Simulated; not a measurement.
## V2NF2 MXene monolayer in a perpendicular field

Aim: how the V2NF2 MXene monolayer screens a field along its normal, and what the field does to its bands. A positive field points along +c.

Method: plane-wave DFT, PBE+U-D3(BJ), built-in PAW (set soft_1); PAW set soft_1, in the first sound run; inputs show where later runs differ.

In doubt: warnings of the run leave room for a lower electronic state, so energies may not be the lowest and differences between runs may mislead.

### 1. Starting point

The cell holds 5 atoms: 2 F, 2 V and 1 N. Its edges and angles: a = 2.941 Å, b = 2.941 Å, c = 39.427 Å, α = 90.0°, β = 90.0°, γ = 120.0°. Vacuum lies along c.

### 2. Relaxing the slab

The starting cell is a guess, so the in-plane lattice and the atoms are relaxed first, with the slab cut off from its images along the normal.

The input, input.yaml:

```yaml
crystal:
  lattice:
    - [2.940652, 0.0, 0.0]
    - [-1.470326, 2.5466793357, 0.0]
    - [0.0, 0.0, 39.4267338156]
  atoms:
    - { symbol: F, position: [0.3333333333, 0.6666666667, 0.4463976165] }
    - { symbol: V, position: [0.6666666667, 0.3333333333, 0.4705706554], spin: 2.0 }
    - { symbol: "N", position: [0.0, 0.0, 0.5] }
    - { symbol: V, position: [0.3333333333, 0.6666666667, 0.5294293446], spin: 2.0 }
    - { symbol: F, position: [0.6666666667, 0.3333333333, 0.5536023835] }
  periodic: [true, true, false]
magnetization:
  spin_polarized: true
kpoints:
  mp_grid: { grid: [12, 12, 1] }
hamiltonian:
  xc: pbe
  dispersion: d3bj
  hubbard: { sites: [{ species: V, l: d, u_eff: 2.0 }] }
  pseudopotentials: { kind: paw, paw: { folder: soft_1 } }
scf:
  occupations: { method: fermi_dirac, width: 0.05 }
  convergence: { dr2_threshold: 1.0e-09 }
relax:
  f_tol: 0.004
  max_steps: 90
  cell: {}
output:
  write_potential: true
  write_density: true
  volumetric_format: npy
```

Run with:

```sh
$ dft run input.yaml --threads 4 --pin off --max-ram 6144MiB --backend cpu --events-out ev --progress --plain --runs-dir out
```

Numbers of over 12 decimals in the logs are rounded to 6 here.

The log of the run:

```text
Warning: relax.cell: scf.convergence.dr2_threshold = 1e-9 eV is looser than the 2.47035628088e-10 eV advised for a relaxation that steers and ends on the stress (1e-10 eV for each atom of the cell: 5, times the square of relax.cell.stress_2d_tol = 0.05 N/m over 14.2 Å (the atoms' height at the walk's start and 5 Å past either face), 3.515e-2 GPa, over a crystal's default 0.05). What an SCF threshold leaves in a stress goes as its square root, and in the free energy as the threshold itself, and one threshold admits the most on a small cell: [figures from the program's tests cut] Set scf.convergence.dr2_threshold to 2.47035628088e-10 eV or tighter. [rest of the remark cut]
F: projections on atomic orbitals take those of the free atom [He] 2s2 2p5, of charge +0.00 (hamiltonian.pseudopotentials.projection_atoms); the dataset's partial waves leave at most 1.6e-8 of an orbital's norm unspanned inside its sphere
V: projections on atomic orbitals take those of the free atom [Ne] 3s2 3p6 3d3 4s2, of charge +0.00 (hamiltonian.pseudopotentials.projection_atoms); the dataset's partial waves leave at most 5.8e-7 of an orbital's norm unspanned inside its sphere
N: projections on atomic orbitals take those of the free atom [He] 2s2 2p3, of charge +0.00 (hamiltonian.pseudopotentials.projection_atoms); the dataset's partial waves leave at most 9.7e-9 of an orbital's norm unspanned inside its sphere
Engine: dft, aarch64-unknown-linux-gnu
Pseudopotentials: kind: paw
Pseudopotential: F, paw, valence charge 7, recommended cutoff 420 eV (normal), soft_1/F.paw
Pseudopotential: V, paw, valence charge 13, recommended cutoff 420 eV (normal), soft_1/V.paw
Pseudopotential: N, paw, valence charge 5, recommended cutoff 420 eV (normal), soft_1/N.paw
Functional definition: PBE
  parameter kappa = 0.804
  parameter beta = 0.066725
  exchange = pbe_x(kappa = kappa, mu = beta*pi^2/3)
  correlation = pbe_c(beta = beta)
Crystal: 5 atoms, lattice volume = 295.263 Å³
Basis set: ecut = 420 eV, 5687 PW (Γ), exchange–correlation on 40×40×540 points (8 copies of the dense FFT grid, shifted against one another)
Bands: 30, of which v1, the nominal top of the filled ones, is band 23 counted from 1 (22 counted from 0)
Symmetry: 12 space group operations
Space group: P-3m1 (ITA 164), of the structure as read, at distance tolerance 6.7e-5 Å
Magnetic group: BNS 164.85 (UNI 1315), of the structure as read, at distance tolerance 6.7e-5 Å
k-points: 19 of 144
Non-local potential: F, projectors of the file, l = 0: 2, l = 1: 2, l = 2: 1
Non-local potential: V, projectors of the file, l = 0: 3, l = 1: 2, l = 2: 3, l = 3: 1
Non-local potential: N, projectors of the file, l = 0: 2, l = 1: 2, l = 2: 1
PAW form: soft (Blöchl's): semilocal exchange-correlation on the pseudo side does not see the compensation charge
PAW one-centre angular grid: F, 110 points (default); XC on 64 Gauss nodes
PAW one-centre angular grid: V, 590 points (default); XC on 64 Gauss nodes
PAW one-centre angular grid: N, 110 points (default); XC on 64 Gauss nodes
Initial density: superposition of atomic densities (neutral atoms: chi_scale 0, normalization atom)
Starting moments: Σ|m| = 4 μB on 2 of 5 sites
Initial wavefunctions: pseudopotential atomic-orbital guess
Functional: x = pbe(κ = 0.804, μ = 0.219515), c = pbe(β = 0.066725)
SCF iter   1: F=—  HF=-7827.946025 eV  |F-HF|=—  |Δ(HF+E_count)|=         —  Δρ=3.33e-2 (↑3.33e-2 ↓2.97e-2)  dr2=1.51e1  dr2_m=1.80e-1  M=3.596 μB ∫|m|=3.660 μB  β_m=0.30  ethr=3.10e-3  ⟨swp⟩=18.9  Hψ=9307  notcnv=0
preconditioner: auto → none  [metal: Δε(μ)=0.029 eV  Ē_g=10.308 eV  σ=0.050 eV  W_gap=0.14  n_scr=24 (ndim 8)  ℏωp=10.8 eV  f_vac=0.809  D(μ)=3.10/eV (n_scr^D=16)  sad-step TF]
SCF iter   2: F=—  HF=-7825.705272 eV  |F-HF|=—  |Δ(HF+E_count)|=    2.24e0  Δρ=1.65e-2 (↑1.65e-2 ↓1.22e-2)  dr2=3.89e0  dr2_m=1.80e-1  M=4.061 μB ∫|m|=4.136 μB  β_m=1.00  ethr=3.10e-3  ⟨swp⟩=4.6  Hψ=3159  notcnv=0  defer=41
SCF iter   3: F=—  HF=-7825.140975 eV  |F-HF|=—  |Δ(HF+E_count)|=   5.64e-1  Δρ=1.21e-2 (↑1.21e-2 ↓6.90e-3)  dr2=5.37e-1  dr2_m=7.71e-2  M=4.466 μB ∫|m|=4.606 μB  β_m=1.00  ethr=3.10e-3  ⟨swp⟩=4.0  Hψ=2741  notcnv=0  defer=33
SCF iter   4: F=—  HF=-7825.277781 eV  |F-HF|=—  |Δ(HF+E_count)|=   1.37e-1  Δρ=5.74e-3 (↑5.74e-3 ↓4.12e-3)  dr2=1.35e-1  dr2_m=1.73e-2  M=4.701 μB ∫|m|=4.819 μB  β_m=1.00  ethr=1.19e-3  ⟨swp⟩=4.2  Hψ=2828  notcnv=0  defer=32
SCF iter   5: F=—  HF=-7825.425033 eV  |F-HF|=—  |Δ(HF+E_count)|=   1.47e-1  Δρ=3.59e-3 (↑3.59e-3 ↓2.63e-3)  dr2=2.48e-2  dr2_m=1.21e-2  M=4.896 μB ∫|m|=5.022 μB  β_m=0.30  ethr=2.99e-4  ⟨swp⟩=4.7  Hψ=2709  notcnv=0  defer=31
Mixer restart at iter 5: flushing history
spin-set hold released at iteration 5 (site moments contracting): the magnetisation degrees of freedom join the quasi-Newton model from the next iteration; the mixer history was flushed
SCF iter   6: F=—  HF=-7825.532671 eV  |F-HF|=—  |Δ(HF+E_count)|=   1.08e-1  Δρ=3.32e-3 (↑3.32e-3 ↓2.31e-3)  dr2=1.27e-2  dr2_m=1.46e-2  M=4.972 μB ∫|m|=5.100 μB  β_m=0.60  ethr=5.51e-5  ⟨swp⟩=2.9  Hψ=2214  notcnv=0  defer=31
SCF iter   7: F=—  HF=-7825.671164 eV  |F-HF|=—  |Δ(HF+E_count)|=   1.38e-1  Δρ=1.58e-3 (↑1.58e-3 ↓9.18e-4)  dr2=1.78e-2  dr2_m=2.20e-3  M=5.000 μB ∫|m|=5.171 μB  β_m=0.53  ethr=2.83e-5  ⟨swp⟩=3.6  Hψ=2781  notcnv=0  defer=39
SCF iter   8: F=—  HF=-7825.668923 eV  |F-HF|=—  |Δ(HF+E_count)|=         —  Δρ=8.80e-4 (↑8.80e-4 ↓6.72e-4)  dr2=6.15e-3  dr2_m=6.99e-4  M=5.000 μB ∫|m|=5.159 μB  β_m=0.53  ethr=2.83e-5  ⟨swp⟩=3.1  Hψ=2425  notcnv=0  defer=40
Mixer restart at iter 8: flushing history
SCF iter   9: F=—  HF=-7825.670828 eV  |F-HF|=—  |Δ(HF+E_count)|=   1.91e-3  Δρ=1.04e-3 (↑1.04e-3 ↓7.37e-4)  dr2=1.27e-2  dr2_m=1.47e-4  M=5.000 μB ∫|m|=5.172 μB  β_m=0.36  ethr=1.37e-5  ⟨swp⟩=3.5  Hψ=2857  notcnv=0  defer=42
SCF iter  10: F=—  HF=-7825.668306 eV  |F-HF|=—  |Δ(HF+E_count)|=   2.52e-3  Δρ=2.39e-4 (↑2.39e-4 ↓2.12e-4)  dr2=2.11e-5  dr2_m=1.29e-4  M=5.000 μB ∫|m|=5.165 μB  β_m=0.57  ethr=1.37e-5  ⟨swp⟩=2.6  Hψ=1904  notcnv=0  defer=42
SCF iter  11: F=—  HF=-7825.668485 eV  |F-HF|=—  |Δ(HF+E_count)|=   1.79e-4  Δρ=6.96e-5 (↑6.96e-5 ↓5.79e-5)  dr2=2.69e-5  dr2_m=2.37e-6  M=5.000 μB ∫|m|=5.165 μB  β_m=0.50  ethr=4.68e-8  ⟨swp⟩=4.1  Hψ=2960  notcnv=0  defer=42
SCF iter  12: F=—  HF=-7825.668482 eV  |F-HF|=—  |Δ(HF+E_count)|=   2.27e-6  Δρ=4.09e-5 (↑4.09e-5 ↓1.75e-5)  dr2=3.79e-6  dr2_m=1.15e-6  M=5.000 μB ∫|m|=5.165 μB  β_m=0.61  ethr=4.68e-8  ⟨swp⟩=2.6  Hψ=1847  notcnv=0  defer=42
[...]
SCF iter  15: F=—  HF=-7826.786076 eV  |F-HF|=—  |Δ(HF+E_count)|=   2.38e-8  Δρ=1.07e-6 (↑1.07e-6 ↓3.86e-7)  dr2=1.51e-9  dr2_m=1.05e-9  M=5.000 μB ∫|m|=5.351 μB  β_m=0.93  ethr=2.23e-11  ⟨swp⟩=3.1  Hψ=2359  notcnv=0  defer=26
iter 16 met the thresholds in force, and the SCF goes on: an eigenvalue changes by 0.06 meV, over its tolerance of 0.05 meV (output.eigenvalues, Limitations)
SCF iter  16: F=-7826.786076 eV  HF=-7826.786076 eV  |F-HF|=7.19e-11  |Δ(HF+E_count)|=   6.95e-9  Δρ=3.23e-7 (↑3.23e-7 ↓2.21e-7)  dr2=4.51e-10  dr2_m=8.15e-11  M=5.000 μB ∫|m|=5.351 μB  β_m=0.91  ethr=2.22e-12  ⟨swp⟩=3.8  Hψ=2710  notcnv=0
iter 17 met the thresholds in force, and the SCF goes on: an eigenvalue changes by 0.07 meV, over its tolerance of 0.05 meV (output.eigenvalues, Limitations)
SCF iter  17: F=-7826.786076 eV  HF=-7826.786076 eV  |F-HF|=5.07e-10  |Δ(HF+E_count)|=  3.18e-10  Δρ=2.32e-7 (↑2.02e-7 ↓2.32e-7)  dr2=4.83e-10  dr2_m=7.34e-12  M=5.000 μB ∫|m|=5.351 μB  β_m=1.00  ethr=1.00e-12  ⟨swp⟩=1.8  Hψ=3860  notcnv=0
Mixer restart at iter 17: flushing history
SCF iter  18: F=-7826.786076 eV  HF=-7826.786076 eV  |F-HF|=3.29e-9  |Δ(HF+E_count)|=  9.05e-10  Δρ=5.87e-7 (↑5.87e-7 ↓5.14e-7)  dr2=3.48e-9  dr2_m=1.51e-11  M=5.000 μB ∫|m|=5.351 μB  β_m=1.00  ethr=1.00e-12  ⟨swp⟩=3.4  Hψ=2587  notcnv=0  defer=26  κ⁻¹=1.0e0(r=1)
SCF iter  19: F=-7826.786076 eV  HF=-7826.786076 eV  |F-HF|=5.37e-11  |Δ(HF+E_count)|=   1.00e-9  Δρ=3.95e-8 (↑3.95e-8 ↓2.97e-8)  dr2=1.19e-11  dr2_m=8.53e-13  M=5.000 μB ∫|m|=5.351 μB  ethr=1.00e-12  ⟨swp⟩=1.3  Hψ=3965  notcnv=0
SCF 1 converged in 19 iterations: F = -7826.786076 eV  dr2 = 1.19e-11
Symmetry: 2 space group operations
k-points: 43 of 144 (time reversal used)
Initial density: read from a saved state, or passed on in memory by an earlier SCF of this step, an earlier step, the calling program or the single point that the run made first
Initial wavefunctions: those read from a saved state, or passed on in memory by an earlier step or the calling program
iter 1 solved again at ethr=1.00e-12 eV; its pass at ethr=2.22e-6 eV (dr2=1.21e-11 eV) is discarded
SCF iter   1: F=—  HF=-7826.786076 eV  |F-HF|=—  |Δ(HF+E_count)|=         —  Δρ=3.93e-8 (↑3.93e-8 ↓3.02e-8)  dr2=1.22e-11  dr2_m=8.85e-13  M=5.000 μB ∫|m|=5.351 μB  ethr=1.00e-12  ⟨swp⟩=1.7  Hψ=17251  notcnv=0
preconditioner: auto → Resta (q_TF=auto, 1.950 Å⁻¹)  ε∞=1.9  [insulator: Δε(μ)=0.199 eV  Ē_g=11.371 eV  σ=0.050 eV  W_gap=0.76  n_scr=24 (ndim 8)  ℏωp=10.9 eV  f_vac=0.821  D(μ)=1.19/eV (n_scr^D=10)  ε∞_Penn≈1.9  vacuum switching on, ρ_ref=9.4e-3 e/Å³]
spin=Collinear: Resta preconditioning applied to the charge; magnetization (m = ρ↑ − ρ↓) channel mixes plain (no charge-response kernel on spin).
SCF iter   2: F=—  HF=-7826.785940 eV  |F-HF|=—  |Δ(HF+E_count)|=   1.37e-4  Δρ=1.90e-4 (↑1.90e-4 ↓1.29e-4)  dr2=2.14e-4  dr2_m=5.60e-6  M=5.000 μB ∫|m|=5.347 μB  ethr=2.22e-6  ⟨swp⟩=1.5  Hψ=11810  notcnv=0
SCF iter   3: F=—  HF=-7826.785950 eV  |F-HF|=—  |Δ(HF+E_count)|=   1.00e-5  Δρ=3.71e-5 (↑3.71e-5 ↓2.42e-5)  dr2=1.06e-5  dr2_m=8.46e-7  M=5.000 μB ∫|m|=5.348 μB  ethr=6.50e-7  ⟨swp⟩=1.1  Hψ=7493  notcnv=0
SCF iter   4: F=—  HF=-7826.786075 eV  |F-HF|=—  |Δ(HF+E_count)|=   1.25e-4  Δρ=6.55e-6 (↑6.55e-6 ↓3.52e-6)  dr2=1.76e-7  dr2_m=2.73e-8  M=5.000 μB ∫|m|=5.351 μB  ethr=3.44e-8  ⟨swp⟩=1.2  Hψ=5581  notcnv=0
SCF iter   5: F=—  HF=-7826.786076 eV  |F-HF|=—  |Δ(HF+E_count)|=   1.36e-6  Δρ=7.81e-7 (↑7.81e-7 ↓6.34e-7)  dr2=5.33e-9  dr2_m=4.36e-10  M=5.000 μB ∫|m|=5.351 μB  ethr=7.17e-10  ⟨swp⟩=1.6  Hψ=8119  notcnv=0
SCF iter   6: F=-7826.786076 eV  HF=-7826.786076 eV  |F-HF|=1.56e-10  |Δ(HF+E_count)|=   4.69e-9  Δρ=1.15e-7 (↑1.15e-7 ↓8.60e-8)  dr2=1.47e-10  dr2_m=9.53e-12  M=5.000 μB ∫|m|=5.351 μB  ethr=2.22e-12  ⟨swp⟩=1.5  Hψ=9256  notcnv=0
a single-point calculation of the run's input, under the relaxation's own `scf.mixing.negative_modes` where the relaxation goes by `scf.lower_state_search: light` itself or types `scf.max_iter`, was made at the relaxed geometry, from the atoms, in 25 SCF iterations in all. It converged +0.0 meV from the relaxation's final energy, with moments (0.03, 2.00, -0.16, 2.00, 0.03 Bohr magnetons, atom by atom), which does not count as lower, and the relaxation's result stands. No further magnetic order was relaxed to its end, and one can end lower (see `relax.adjacent_minimum`). Of at least 1 other set(s) of starting moments it isn't known whether they lead lower.
SCF converged after 7 iterations
an eigenvalue changed by more than its tolerance at an iteration that met the thresholds in force, so the SCF went on 1 time: the last check found none over its tolerance
Magnetization: 5.0000 μB (25.0000 up, 20.0000 down)
Absolute magnetization: 5.3499 μB (∫|ρ↑−ρ↓|, with the PAW one-centre terms)
Spin contamination: 0.0731 ħ² per cell (⟨S²⟩ above its minimum at these occupations)
Per-site moments (μB) at R_I (Å): [(0.025701, 0.875773), (2.000009, 0.875773), (-0.163328, 0.879282), (2.000009, 0.875773), (0.025701, 0.875773)]
Free energy (F): -7826.786076 eV
Harris-Foulkes:  -7826.786076 eV  (|F-HF|=2.09e-9)
Internal energy: -7826.772869 eV  (E = F + TS)
E sigma→0 (E₀):  -7826.779473 eV
Entropy (-TS):   -0.013207 eV (-2.641 meV/atom)
Fermi energy:    -4.803238 eV
--- Per-component energies (eV) ---
  E_band       = -1166.674318
  E_kinetic    = 1115.210578
  E_local      = -175934.034317  (includes V_loc(G=0)·N_el)
  E_nonlocal   = 379.703613
  E_hartree    = 87216.509368
  E_xc         = -441.317796
  E_vxc        = -560.760663  (∫ρ·V_xc dr)
  E_hubbard    = 2.137797  (on-site DFT+U / exact-exchange correction)
  E_vhub       = -2.776715  (the Hubbard potential's part of the band-sum identity)
  E_paw        = -2794.019960  (= ΣΔE_a)
  E_vpaw       = -597.040206  (= ΣTr[D̂ρ^β])
  E_aug_tail   = 0.004056  (compensation charges beyond the density's cutoff)
  E_ewald      = 82629.971151
  E_disp       = -0.937359  (pairwise vdW)
  E_smearing   = -0.013207  (= −TS)
  E_closure    = -0.000000  (closes the sum)
  Σ components = -7826.786076   (vs F -7826.786076, Δ=0.00e0)
--- Forces (eV/Å), atoms counted from 1 ---
  atom   1  F      0.00000000     0.00000000     0.00064284
  atom   2  V     -0.00000000    -0.00000000     0.00041295
  atom   3  N      0.00000000     0.00000000     0.00000000
  atom   4  V      0.00000000     0.00000000    -0.00041295
  atom   5  F      0.00000000    -0.00000000    -0.00064284
  max |Σ_I F_I| component: 1.05e-30 eV/Å
--- 2D stress c σ (N/m, compression-positive) ---
        0.004321      -0.000000      -0.000000
       -0.000000       0.004321       0.000000
       -0.000000       0.000000       0.000000
  P = ½ c Tr σ = 0.0043 N/m
--- Band table (eV; the first three rows and the last of 38) ---
  k-point 0 ↑: bands = [... 19 lower, -8.3917, -6.8118, -6.8118, -6.1677, -5.2658, -5.2658, -4.6954, -3.2324, ... 3 higher]
  k-point 1 ↑: bands = [... 19 lower, -8.4984, -6.8173, -6.6944, -6.0858, -5.2560, -5.2268, -4.6420, -3.2739, ... 3 higher]
  k-point 2 ↑: bands = [... 19 lower, -8.7137, -6.9644, -6.4281, -5.8707, -5.2233, -5.1352, -4.5724, -3.2230, ... 3 higher]
  k-point 18 ↓: bands = [... 19 lower, -8.7249, -2.2227, -2.1979, -2.1979, -1.0869, -1.0869, -0.8976, -0.6636, ... 3 higher]
  the weakly bound empty levels are not read free of the cell's end (hubbard_term)
--- Relaxed structure (9 steps of the walk, 9 accepted, 2 SCFs on fresh bases) ---
  F+E_penalty+E_count = -7826.78607650 eV   max|allowed force component| = 6.428e-4 eV/Å   (the final SCF, on the basis selected at the relaxed cell)
  cell:  # Å, volume = 338.0102 Å³
    - [3.146329, 0, 0]
    - [-1.573165, 2.724801, 0]
    - [0, 0, 39.4267338156]
  atoms:
    - { symbol: F, position: [0.333333, 0.666667, 0.443839] }
    - { symbol: V, position: [0.666667, 0.333333, 0.471712] }
    - { symbol: N, position: [0, 0, 0.500000] }
    - { symbol: V, position: [0.333333, 0.666667, 0.528288] }
    - { symbol: F, position: [0.666667, 0.333333, 0.556161] }
```

Elapsed: 3.9 min, on 4 threads of Arm Neoverse V1, shared host; peak memory 2.3 GiB.

Relaxation path:

```
step  energy less that of the first step (eV)  largest force component (eV/Å)  volume (Å³)
   1                                   0.0000                          3.0189       295.26
   2                                  -0.7819                          1.4976       309.36
   3                                  -0.9728                          0.9395       319.13
   4                                  -1.0551                          0.1248       327.54
   5                                  -1.0612                          0.0113       334.11
   6                                  -1.0616                          0.0042       333.47
   7                                  -1.0616                          0.0003       333.54
  8*                                  -1.1135                          0.0056       333.54
   9                                  -1.1154                          0.0092       337.33
  10                                  -1.1151                          0.0004       338.01
 11*                                  -1.1176                          0.0006       338.01
 11*                                  -1.1176                          0.0006       338.01
```

Relaxation steps marked * repeat the geometry before them on a plane-wave basis chosen anew for their cell, so energy and pressure can jump there.

```
cell as run  before  after  change
      a (Å)   2.941  3.146  +7.0 %
      b (Å)   2.941  3.146  +7.0 %
```

The atoms that moved most (Å, along periodic axes as changes of fractional coordinates times the final cell, across vacuum about the mean position):

```
atom     dx     dy      dz  length
  F1  0.000  0.000  -0.101   0.101
  F5  0.000  0.000   0.101   0.101
  V4  0.000  0.000  -0.045   0.045
  V2  0.000  0.000   0.045   0.045
```

The relaxed structure:

```xyz
5
Lattice="3.1463 0.0000 0.0000 -1.5732 2.7248 0.0000 0.0000 0.0000 39.4267" Properties=species:S:1:pos:R:3
F     0.0000    1.8165   17.4991
V     1.5732    0.9083   18.5981
N     0.0000    0.0000   19.7134
V     0.0000    1.8165   20.8287
F     1.5732    0.9083   21.9276
```

This step gave:

```yaml
energy_at_zero_smearing: -7826.7795 eV
total_moment: 5.000 μB
site_moments: 0.02570, 2.000, -0.1633, 2.000, 0.02570 μB
```

Site moment by atom:

```
atom  site moment (μB)
  F1              0.03
  V2              2.00
  N3             -0.16
  V4              2.00
  F5              0.03
```

The lattice constant a goes from 2.941 to 3.146 Å.

(Continued in part 2 of 3.)

[Logs are printed without paths, hosts, clocks, repeated set-up lines and the standing remarks that a program may print on its own settings, such as how far it seeks lower states.]

[Hosts, paths, dates, database ids (printed as entryN), source tags and the programs' standing remarks are cut or masked in the printed files.]

[Maps of the electrostatic potential energy from the program leave out the sawtooth potential of an applied field or a dipole correction, so their vacuum need not be flat; planar profiles and work functions include it.]
